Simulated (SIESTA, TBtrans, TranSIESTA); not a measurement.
# Transport through 9 atomic layers of GaP(001), P-terminated, between Al(100) leads (relaxed at zero bias, lead layers held), part 2 of 3

Wanted: T(E) and the current-voltage curve of 9 atomic layers of GaP(001), P-terminated, between Al(100) leads (relaxed at zero bias, lead layers held). The current runs along the third cell vector; the first and last atoms are layers of the leads.

SIESTA 5.4.2, TranSIESTA 5.4.2 and TBtrans 5.4.2; LDA, numerical atomic orbitals (DZP), PseudoDojo norm-conserving files converted to PSML; Green functions with half-infinite leads (the session's first sound run).

So far. Step 2 (Relaxing the channel): The path lists 9 of the run's 10 geometries; the energy of the last one is missing from the table. From the first geometry to the last the energy changes by -1.51 eV. Step 3 (The electrode): SIESTA lists orbital radii in bohr. The longest on the lead's atoms, 7.95 bohr, is 4.21 Å, so two such orbitals overlap up to 8.42 Å; the nearest atoms of layers two apart are 10.30 Å apart. The projectors of the pseudopotentials let the Hamiltonian reach a little farther than the overlap.

### 4. The junction at zero bias

This step: LDA, numerical atomic orbitals (DZP), PseudoDojo norm-conserving files converted to PSML; open system by non-equilibrium Green functions (TranSIESTA 5.4.2).

System of this step: 9 atomic layers of GaP(001), P-terminated, between Al(100) leads as built, then relaxed. The cell holds 35 atoms: 26 Al, 5 P and 4 Ga. Cell: a = 4.040 Å, b = 4.040 Å, c = 37.334 Å, α = 90.0°, β = 90.0°, γ = 90.0°. Regions: left electrode layer, 8 atoms (8 Al); scattering region, 19 atoms (10 Al, 5 P and 4 Ga); right electrode layer, 8 atoms (8 Al). The structure's axis is c.

The scattering region is made self-consistent with the leads attached; the density comes from a contour in the complex plane, and the charge is free to flow in or out.

The input, DEV.fdf:

```
SystemLabel DEV
NumberOfAtoms 35
NumberOfSpecies 3
%block ChemicalSpeciesLabel
  1 13 Al
  2 15 P
  3 31 Ga
%endblock ChemicalSpeciesLabel
LatticeConstant 1.0 Ang
%block LatticeVectors
  4.040000 0.000000 0.000000
  0.000000 4.040000 0.000000
  0.000000 0.000000 37.334495
%endblock LatticeVectors
AtomicCoordinatesFormat Ang
%block AtomicCoordinatesAndAtomicSpecies
  0.000000 0.000000 1.010000 1
  2.020000 2.020000 1.010000 1
  2.020000 0.000000 3.030000 1
  0.000000 2.020000 3.030000 1
  0.000000 0.000000 5.050000 1
  2.020000 2.020000 5.050000 1
  2.020000 0.000000 7.070000 1
  0.000000 2.020000 7.070000 1
  -0.000000 0.000000 8.940407 1
  2.020000 2.020000 9.083833 1
  2.020000 0.000000 10.817614 1
  -0.000000 2.020000 11.038969 1
  -0.000000 0.000000 12.538382 2
  2.020000 0.000000 13.906583 3
  2.020000 2.020000 15.147598 2
  0.000000 2.020000 16.407857 3
  0.000000 0.000000 17.657460 2
  2.020000 -0.000000 18.907163 3
  2.020000 2.020000 20.168448 2
  0.000000 2.020000 21.411008 3
  0.000000 -0.000000 22.783090 2
  2.020000 0.000000 24.284437 1
  -0.000000 2.020000 24.510094 1
  -0.000000 0.000000 26.404034 1
  2.020000 2.020000 26.250172 1
  2.020000 0.000000 28.312770 1
  0.000000 2.020000 28.301240 1
  0.000000 0.000000 30.264495 1
  2.020000 2.020000 30.264495 1
  2.020000 0.000000 32.284495 1
  0.000000 2.020000 32.284495 1
  0.000000 0.000000 34.304495 1
  2.020000 2.020000 34.304495 1
  2.020000 0.000000 36.324495 1
  0.000000 2.020000 36.324495 1
%endblock AtomicCoordinatesAndAtomicSpecies
XC.Functional LDA
XC.Authors PW92
PAO.BasisSize DZP
PAO.EnergyShift 0.01 Ry
PAO.SplitNorm 0.15
Mesh.Cutoff 250 Ry
ElectronicTemperature 300 K
Spin non-polarized
MaxSCFIterations 200
SCF.MustConverge true
SCF.DM.Tolerance 0.002
SCF.H.Tolerance 0.03 eV
TS.SCF.DM.Tolerance 0.0001
TS.SCF.H.Tolerance 2.205e-04 Ry
SCF.Mixer.Method Pulay
SCF.Mixer.Weight 0.05
SCF.Mixer.History 10
WriteMullikenPop 1
%block kgrid.MonkhorstPack
  6 0 0 0.0
  0 6 0 0.0
  0 0 2 0.0
%endblock kgrid.MonkhorstPack
%block TS.Elecs
  Left
  Right
%endblock TS.Elecs
%block TS.Elec.Left
  HS ELEC.TSHS
  DM-init bulk
  chemical-potential Left
  semi-inf-direction -A3
  electrode-position 1
  bulk true
  Eta 0.0001 eV
  Out-of-core true
  tbt.Out-of-core false
%endblock TS.Elec.Left
%block TS.Elec.Right
  HS ELEC.TSHS
  DM-init bulk
  chemical-potential Right
  semi-inf-direction +A3
  electrode-position end -1
  bulk true
  Eta 0.0001 eV
  Out-of-core true
  tbt.Out-of-core false
%endblock TS.Elec.Right
%block TS.ChemPots
  Left
  Right
%endblock TS.ChemPots
%block TS.ChemPot.Left
  mu V/2
  contour.eq
    begin
      C-Left
      T-Left
    end
%endblock TS.ChemPot.Left
%block TS.Contour.C-Left
  part circle
  from -40.0 eV + V/2 to -10 kT + V/2
  points 25
  method g-legendre
%endblock TS.Contour.C-Left
%block TS.Contour.T-Left
  part tail
  from prev to inf
  points 10
  method g-fermi
%endblock TS.Contour.T-Left
%block TS.ChemPot.Right
  mu -V/2
  contour.eq
    begin
      C-Right
      T-Right
    end
%endblock TS.ChemPot.Right
%block TS.Contour.C-Right
  part circle
  from -40.0 eV - V/2 to -10 kT - V/2
  points 25
  method g-legendre
%endblock TS.Contour.C-Right
%block TS.Contour.T-Right
  part tail
  from prev to inf
  points 10
  method g-fermi
%endblock TS.Contour.T-Right
TS.Elecs.Neglect.Principal true
TS.Contours.Eq.Pole 2.5 eV
%block TS.Contours.nEq
  neq
%endblock TS.Contours.nEq
%block TS.Contour.nEq.neq
  part line
  from -|V|/2 - 5 kT to |V|/2 + 5 kT
  delta 0.02 eV
  method mid-rule
%endblock TS.Contour.nEq.neq
Diag.ParallelOverK true
SaveElectrostaticPotential true
DM.UseSaveDM true
SolutionMethod transiesta
TS.Voltage 0 eV
TS.SCF.dQ.Converge false
TS.Contours.nEq.Eta 0.005 eV
```

Command:

```
$ OMP_NUM_THREADS=1 mpirun -n 4 siesta DEV.fdf > main.scf0.out
```

The program printed:

```text
[set-up: chosen lines alone; mixer, timer, moment and ruler lines and repeats of a warning are left out throughout]
                           *  WELCOME TO SIESTA  *
reinit: Reading from file DEV.fdf
reinit: System Label: DEV
Semicore shell(s) with 10 electrons included in the valence for Ga
# WARNING: This information might be incomplete!
siesta: System type = bulk
initatomlists: Number of atoms, orbitals, and projectors:     35   475   630
redata: Spin configuration                          = none
redata: Mesh Cutoff                                 =   250.0000 Ry
redata: Max. number of SCF Iter                     =      200
Total number of electrons:   155.000000
siesta: k-grid: Number of k-points = 46
Electrode: Left has very few k-points in the semi-infinite direction, at least 20 is recommended.
ts: Voltage                                         =    0.0000 Volts
ts: Electronic temperature                          =  300.000000 K
ts: Solution method                                 =    BTD
ts:           >> Electrodes <<
ts: >> Left
ts:   Semi-infinite direction for electrode         = negative wrt. E3
ts:   Chemical shift                                =    0.000000 eV
ts:   Electronic temperature                        =  300.000000 K
ts:   Bulk H, S in electrode region                 =    T
ts: >> Right
ts:   Semi-infinite direction for electrode         = positive wrt. E3
ts:   Chemical shift                                =    0.000000 eV
ts:   Electronic temperature                        =  300.000000 K
ts:   Bulk H, S in electrode region                 =    T
ts:            >> Residual contour <<
ts:    Number of poles                              =   16
ts:          >> Equilibrium contour <<
 Left principal cell is perfect!
 Right principal cell is perfect!
Attempting to read DM, EDM from TSDE file... Failed...
Attempting to read DM from file... Failed...
transiesta: Initialization run using siesta
InitMesh: MESH = 40 x 40 x 360 = 576000
InitMesh: Mesh cutoff (required, used) =   250.000   256.972 Ry
[...]
iscf     Eharris(eV)        E_KS(eV)     FreeEng(eV)     dDmax    Ef(eV) dHmax(eV)
   scf:    1   -10737.153118   -10889.168914   -10889.184210  1.733555 -4.639687 74.092871
   scf:    2    -9029.422050   -10374.709374   -10374.733550  0.307661 -5.989237292.298390
   scf:    3   -10902.950428   -10923.310906   -10923.326883  0.258595 -4.749857 12.566935
   scf:    4   -10924.026692   -10923.829586   -10923.845644  0.010404 -4.783485 12.031468
   scf:    5   -10923.594995   -10923.906120   -10923.922206  0.003447 -4.797608 11.034890
   scf:    6   -10924.858081   -10924.498068   -10924.514193  0.010470 -4.850536  5.789766
   scf:    7   -10924.721857   -10924.776004   -10924.792427  0.019447 -4.905659  4.257447
   scf:    8   -10925.189843   -10925.014224   -10925.030694  0.019703 -4.928995  1.949161
   scf:    9   -10924.701558   -10924.978224   -10924.994415  0.010489 -4.930359  5.138503
   scf:   10   -10925.099986   -10925.051111   -10925.067530  0.014864 -4.982556  3.167327
   scf:   11   -10924.614286   -10924.994338   -10925.011071  0.003571 -5.023866  4.256930
   scf:   12   -10925.138170   -10925.112938   -10925.129524  0.006940 -5.022970  0.494738
   scf:   13   -10925.115812   -10925.115372   -10925.131900  0.001579 -5.024970  0.191378
   scf:   14   -10925.118864   -10925.117462   -10925.133978  0.005645 -5.042078  0.068583
   scf:   15   -10925.116959   -10925.117480   -10925.133963  0.002602 -5.051329  0.212173
   scf:   16   -10925.117812   -10925.117745   -10925.134241  0.000400 -5.051411  0.031311
   scf:   17   -10925.117794   -10925.117773   -10925.134264  0.000514 -5.054220  0.021538
SCF Convergence by DM+H criterion
max |DM_out - DM_in|         :     0.0005136922
max |H_out - H_in|      (eV) :     0.0215384092
SCF cycle converged after 17 iterations
[...]
*  WELCOME TO TRANSIESTA  *
[...]
transiesta: Initializing bulk DM in electrodes.
[...]
transiesta: Charge distribution, target =    155.00000
Total charge                  [Q]  :    155.15944
Device                        [D]  :    104.54831
Left                          [E1] :    21.61400
Left                 / device [C1] :     2.47908
Right                         [E2] :    21.61400
Right                / device [C2] :     2.51804
Other                         [O]  :      2.38600
Excess charge                [dQ]  :  1.59437E-01
ts-q:         D        E1        C1        E2        C2         dQ
ts-q:   107.523    21.614     2.413    21.614     2.535  0.309E+01
[...]
iscf     Eharris(eV)        E_KS(eV)     FreeEng(eV)     dDmax    Ef(eV) dHmax(eV)
ts-scf:    1   -11445.434793   -11461.943403   -11461.943403  0.615412 -5.054220 31.109706
ts-q:   297.604    21.614  -184.192    21.614  -197.415 -0.193E+03
ts-scf:    2   388360.567032   126834.879667   126834.879667206.816200 -5.054220**********
ts-q:   109.701    21.614     1.650    21.614     2.665  0.463E+01
ts-scf:    3    -6700.829398   -11419.009439   -11419.009439205.747125 -5.054220 75.846725
[... further lines left out ...]
ts-q:   104.938    21.614     2.034    21.614     2.225 -0.190E+00
ts-scf:   17   -11458.405635   -11461.030212   -11461.030212  0.022207 -5.054220  1.680284
ts-q:   105.037    21.614     2.093    21.614     2.259  0.304E-02
ts-scf:   18   -11465.505247   -11463.285667   -11463.285667  0.022793 -5.054220  0.176517
ts-q:   105.017    21.614     2.083    21.614     2.257 -0.284E-01
ts-scf:   19   -11462.568762   -11462.937821   -11462.937821  0.004245 -5.054220  0.289512
ts-q:   105.022    21.614     2.088    21.614     2.259 -0.160E-01
ts-scf:   20   -11463.221254   -11463.076776   -11463.076776  0.001870 -5.054220  0.079915
ts-q:   105.013    21.614     2.084    21.614     2.259 -0.294E-01
ts-scf:   21   -11462.771839   -11462.928488   -11462.928488  0.002256 -5.054220  0.359851
ts-q:   105.020    21.614     2.092    21.614     2.260 -0.137E-01
ts-scf:   22   -11463.285380   -11463.103774   -11463.103774  0.002491 -5.054220  0.050735
ts-q:   105.023    21.614     2.093    21.614     2.261 -0.961E-02
ts-scf:   23   -11463.194769   -11463.148221   -11463.148221  0.000426 -5.054220  0.022093
ts-q:   105.023    21.614     2.094    21.614     2.261 -0.814E-02
ts-scf:   24   -11463.182212   -11463.164837   -11463.164837  0.000146 -5.054220  0.006513
ts-q:   105.021    21.614     2.093    21.614     2.260 -0.112E-01
ts-scf:   25   -11463.097971   -11463.132212   -11463.132212  0.000518 -5.054220  0.025479
ts-q:   105.023    21.614     2.094    21.614     2.261 -0.829E-02
ts-scf:   26   -11463.195693   -11463.163213   -11463.163213  0.000306 -5.054220  0.000923
ts-q:   105.023    21.614     2.093    21.614     2.261 -0.831E-02
ts-scf:   27   -11463.162770   -11463.162998   -11463.162998  0.000111 -5.054220  0.002677
ts-q:   105.023    21.614     2.093    21.614     2.261 -0.831E-02
ts-scf:   28   -11463.162977   -11463.162987   -11463.162987  0.000043 -5.054220  0.001414
SCF Convergence by DM+H criterion
max |DM_out - DM_in|         :     0.0000427210
max |H_out - H_in|      (eV) :     0.0014142504
     Q(TS) - Q(dev)          :    -0.0083092163
SCF cycle converged after 28 iterations
[...]
siesta: E_KS(eV) =           -10926.5393
[...]
Max    0.671347    constrained
[...]
Max    0.671347    constrained
[...]
transiesta: Charge distribution, target =    155.00000
Total charge                  [Q]  :    154.99169
Device                        [D]  :    105.02349
Left                          [E1] :    21.61400
Left                 / device [C1] :     2.09338
Right                         [E2] :    21.61400
Right                / device [C2] :     2.26081
Other                         [O]  :      2.38600
Excess charge                [dQ]  : -8.30922E-03
[...]
siesta: Final energy (eV):
siesta:  Band Struct. =   -1980.627231
siesta:       Kinetic =    7762.765219
siesta:       Hartree =   19617.337029
siesta:         Edftu =       0.000000
siesta:       Eso     =       0.000000
siesta:    Ext. field =       0.000000
siesta:         Exch. =   -2977.655155
siesta:         Corr. =    -329.714741
siesta:     Bulk bias =       0.000000
siesta:   Exch.-corr. =   -3307.369896
siesta:  Ion-electron =  -46439.649737
siesta:       Ion-ion =   11440.378035
siesta:       Ekinion =       0.000000
siesta: D3 dispersion =       0.000000
siesta:         Total =  -10926.539350
ts:         E-dN  =       0.000000
ts:     Band Stru =   -1550.420017
ts:       Kinetic =    7405.840922
ts:      Ion-elec =  -46619.349077
ts:         Total =  -11463.162987
siesta:         Fermi =      -5.054220
[...]
WARNING: BASIS_ENTHALPY and BASIS_HARRIS_ENTHALPY files are deprecated. They will be removed in future releases.
[...]
Job completed
Job completed
```

Elapsed: 7.1 min, on 4 MPI ranks of Arm Neoverse V1, shared host; peak memory 1.7 GiB.

Numbers from this step:

| Property | Result |
| --- | --- |
| orbitals | 475 |
| excess charge of the open region | -0.00831 e |

The open region is not held to a fixed charge; it ends 0.0083 electron under neutrality, which is small.

### 5. Transmission at zero bias

This step: LDA, numerical atomic orbitals (DZP), PseudoDojo norm-conserving files converted to PSML; open system by non-equilibrium Green functions (TBtrans 5.4.2).

With the Hamiltonian fixed, the transmission follows on an energy grid along the real axis; no further self-consistency is needed.

The input, TBT.fdf:

```
TS.Voltage 0 eV
%block TBT.k
  12 0 0 0.0
  0 12 0 0.0
  0 0 1 0.0
%endblock TBT.k
%block TBT.Contour.line
  from -1.02 eV to 1.02 eV
  delta 0.04 eV
  method mid-rule
%endblock TBT.Contour.line
TBT.T.Bulk true
TBT.DOS.Gf true
TBT.T.Eig 0
TBT.Elecs.Eta 0.0001 eV
%include DEV.fdf
```

Command:

```
$ OMP_NUM_THREADS=1 mpirun -n 4 tbtrans TBT.fdf > main.tbt0.out
```

The program printed:

```text
[set-up: chosen lines alone; mixer, timer, moment and ruler lines and repeats of a warning are left out throughout]
                           *  WELCOME TO TBtrans  *
reinit: Reading from file TBT.fdf
reinit: System Label: DEV
tbt: Number of transport k-points = 74
tbt: Electronic temperature (reference)             =  300.0000 K
tbt: No applied bias
tbt:           >> Electrodes <<
tbt: >> Left
tbt:   Chemical shift                               =    0.000000 eV
tbt:   Electronic temperature                       =  300.000000 K
tbt:   Electrode self-energy imaginary Eta          =  0.1000E-03 eV
tbt: >> Right
tbt:   Chemical shift                               =    0.000000 eV
tbt:   Electronic temperature                       =  300.000000 K
tbt:   Electrode self-energy imaginary Eta          =  0.1000E-03 eV
ts:              >> TBtrans contour <<
 Left principal cell is perfect!
 Right principal cell is perfect!
Region (19): [A]-device
  [ 9 -- 27 ]
  [ 1 -- 8 ]
  [ 9 -- 14 ]
  [ 28 -- 35 ]
  [ 21 -- 27 ]
Region (3): [TRI] device region
tbt: [memory] sum of electrode and sparse: 24.583 MB
tbt: Estimated file size of DEV.TBT.nc: 6.890 MB
[...]
Currents (ensure entire Fermi function window):
Left -> Right, V [V] / I [A]:  0.00000     V /  0.00000     A
Left -> Right, V [V] / P [W]:  0.00000     V /  0.00000     W
```

It took 2.3 min on 4 MPI ranks; peak memory 0.26 GiB.

Numbers from this step:

| Property | Result |
| --- | --- |
| transmission at the Fermi level | 0.06136 |
| open channels of the lead | 3.284 |
| conductance | 0.06730 G₀ |
| conductance per area | 3.19e13 S/m² |

One spin. Table of transmission by energy, zero at the Fermi level:

energy (eV), transmission and a bar from the least value:
```
   -1.000      0.059 ##
   -0.920      0.057 ##
   -0.800      0.061 ##
   -0.720      0.068 ###
   -0.600      0.059 ##
   -0.520      0.035 
   -0.440      0.038 
   -0.320      0.049 #
   -0.240      0.056 ##
   -0.160      0.053 ##
   -0.040      0.062 ###
    0.000      0.061 ###
    0.040      0.069 ###
    0.160      0.096 ######
    0.240      0.105 #######
    0.320      0.133 #########
    0.440      0.147 ###########
    0.480      0.199 ################
    0.520      0.172 #############
    0.600      0.194 ###############
    0.720      0.275 #######################
    0.800      0.346 ##############################
    0.920      0.319 ###########################
    1.000      0.329 ############################
```

At the mean Fermi level; k in fractions of b1, b2. Transmission by k, the first 40 of 74 rows:

| k1 | k2 | weight | t |
| --- | --- | --- | --- |
| -0.4167 | 0 | 0.01389 | 0.04586 |
| -0.3333 | 0 | 0.01389 | 0.1558 |
| -0.25 | 0 | 0.01389 | 0.1051 |
| -0.1667 | 0 | 0.01389 | 0.132 |
| -0.08333 | 0 | 0.01389 | 0.349 |
| 0 | 0 | 0.006944 | 1.252 |
| 0.5 | 0 | 0.006944 | 5.73e-6 |
| -0.4167 | 0.08333 | 0.01389 | 0.01217 |
| -0.3333 | 0.08333 | 0.01389 | 0.09527 |
| -0.25 | 0.08333 | 0.01389 | 0.0119 |
| -0.1667 | 0.08333 | 0.01389 | 0.008899 |
| -0.08333 | 0.08333 | 0.01389 | 0.1236 |
| 0 | 0.08333 | 0.01389 | 0.3595 |
| 0.08333 | 0.08333 | 0.01389 | 0.1236 |
| 0.1667 | 0.08333 | 0.01389 | 0.008899 |
| 0.25 | 0.08333 | 0.01389 | 0.0119 |
| 0.3333 | 0.08333 | 0.01389 | 0.09527 |
| 0.4167 | 0.08333 | 0.01389 | 0.01217 |
| 0.5 | 0.08333 | 0.01389 | 0.003244 |
| -0.4167 | 0.1667 | 0.01389 | 0.01008 |
| -0.3333 | 0.1667 | 0.01389 | 0.01556 |
| -0.25 | 0.1667 | 0.01389 | 0.01648 |
| -0.1667 | 0.1667 | 0.01389 | 0.02257 |
| -0.08333 | 0.1667 | 0.01389 | 0.009037 |
| 0 | 0.1667 | 0.01389 | 0.1415 |
| 0.08333 | 0.1667 | 0.01389 | 0.009037 |
| 0.1667 | 0.1667 | 0.01389 | 0.02257 |
| 0.25 | 0.1667 | 0.01389 | 0.01648 |
| 0.3333 | 0.1667 | 0.01389 | 0.01556 |
| 0.4167 | 0.1667 | 0.01389 | 0.01008 |
| 0.5 | 0.1667 | 0.01389 | 0.006904 |
| -0.4167 | 0.25 | 0.01389 | 0.03115 |
| -0.3333 | 0.25 | 0.01389 | 0.02378 |
| -0.25 | 0.25 | 0.01389 | 0.02428 |
| -0.1667 | 0.25 | 0.01389 | 0.01614 |
| -0.08333 | 0.25 | 0.01389 | 0.01199 |
| 0 | 0.25 | 0.01389 | 0.1164 |
| 0.08333 | 0.25 | 0.01389 | 0.01199 |
| 0.1667 | 0.25 | 0.01389 | 0.01614 |
| 0.25 | 0.25 | 0.01389 | 0.02428 |

Mulliken DOS an atom, one spin over height of the atomic layer and energy from the Fermi level.

Ten even steps from '_' (0.020 states/eV) to '@' (0.271 states/eV), each cell a mean:
```
##@@####**##++##**####@@%%##
**@@####++**++**++####@@%%##
**@@**##++**++****%%##@@%%##
++%%****--==--====****%%**++
++%%**++----::----++**##****
**%%**++----------++**%%##**
++##++==::::::::::==++##****
##@@##++--::::::--++**%%%%##
##%%**++--......::==++####**
**##==--::......::--++######
**##==--..______..--==######
++##==--..______..--++##****
++##++--..______..--++##**++
++**==::..______..::==****++
++**==::..______..::==****++
++**==::..______..::==****++
++**==::..______..::==****++
**##++::..______..::==####++
****==::..______..::==**##++
++**==::..______..::==****++
++**==::..______..::==****++
++++==....______....==++**++
```
Columns: height of the atomic layer (Å) from 9.01 to 28.3 (not evenly spaced); rows upwards: energy from the Fermi level (eV) from -1 to 1.

One spin. Open channels of the lead against energy, zero at the Fermi level:

energy (eV), open channels of the lead and a bar from the least value:
```
   -1.000       3.09 ####
   -0.960       3.14 ######
   -0.880       3.14 ######
   -0.840       3.20 ########
   -0.800       3.09 ####
   -0.720       3.03 #
   -0.680       3.03 #
   -0.640       3.03 #
   -0.560       3.12 #####
   -0.520       3.01 
   -0.440       3.06 ##
   -0.400       3.06 ##
   -0.360       3.20 ########
   -0.280       3.20 ########
   -0.240       3.26 ###########
   -0.200       3.26 ###########
   -0.120       3.31 #############
   -0.080       3.42 ##################
   -0.040       3.37 ###############
    0.000       3.28 ############
    0.040       3.23 #########
    0.080       3.34 ##############
    0.120       3.28 ############
    0.200       3.12 #####
    0.240       3.19 ########
    0.280       3.29 ############
    0.360       3.35 ###############
    0.400       3.35 ###############
    0.440       3.38 ################
    0.520       3.55 #######################
    0.560       3.60 #########################
    0.640       3.60 #########################
    0.680       3.60 #########################
    0.720       3.60 #########################
    0.800       3.66 ############################
    0.840       3.60 #########################
    0.880       3.55 #######################
    0.960       3.60 #########################
    1.000       3.71 ##############################
```

One spin; device region. Table of density of states, device by energy, zero at the Fermi level; read off at these points:

| energy (eV) | density of states, device (states/eV) |
| --- | --- |
| -1.000 | 2.16 |
| -0.920 | 2.25 |
| -0.880 | 2.46 |
| -0.800 | 2.36 |
| -0.720 | 2.37 |
| -0.640 | 2.56 |
| -0.600 | 2.65 |
| -0.520 | 2.30 |
| -0.440 | 2.32 |
| -0.360 | 2.28 |
| -0.320 | 2.25 |
| -0.240 | 2.33 |
| -0.160 | 2.37 |
| -0.120 | 2.82 |
| -0.040 | 2.56 |
| 0.000 | 2.57 |
| 0.040 | 2.76 |
| 0.120 | 2.64 |
| 0.160 | 2.79 |
| 0.240 | 2.92 |
| 0.320 | 3.70 |
| 0.360 | 2.97 |
| 0.440 | 3.03 |
| 0.480 | 3.72 |
| 0.520 | 3.10 |
| 0.600 | 3.13 |
| 0.640 | 3.15 |
| 0.720 | 3.38 |
| 0.800 | 4.34 |
| 0.880 | 3.93 |
| 0.920 | 3.98 |
| 1.000 | 4.12 |

The conductance is 0.0673 G0. By hand: With G0 = 2e²/h = 77.48 µS, G = 0.0673 × 77.48 µS = 5.21 µS, a resistance of 192 kΩ a cell. Per area that is a resistance of 0.0313 Ω µm².

(Part 2 of 3 ends here.)

[Logs are printed without paths, hosts, clocks, repeated set-up lines and the standing remarks that a program may print on its own settings, such as how far it seeks lower states.]

[Hosts, paths, dates, database ids (printed as entryN), source tags and the programs' standing remarks are cut or masked in the printed files.]

[The hand estimate by Mott's formula is printed only where it lies within 25 % of the full integral.]
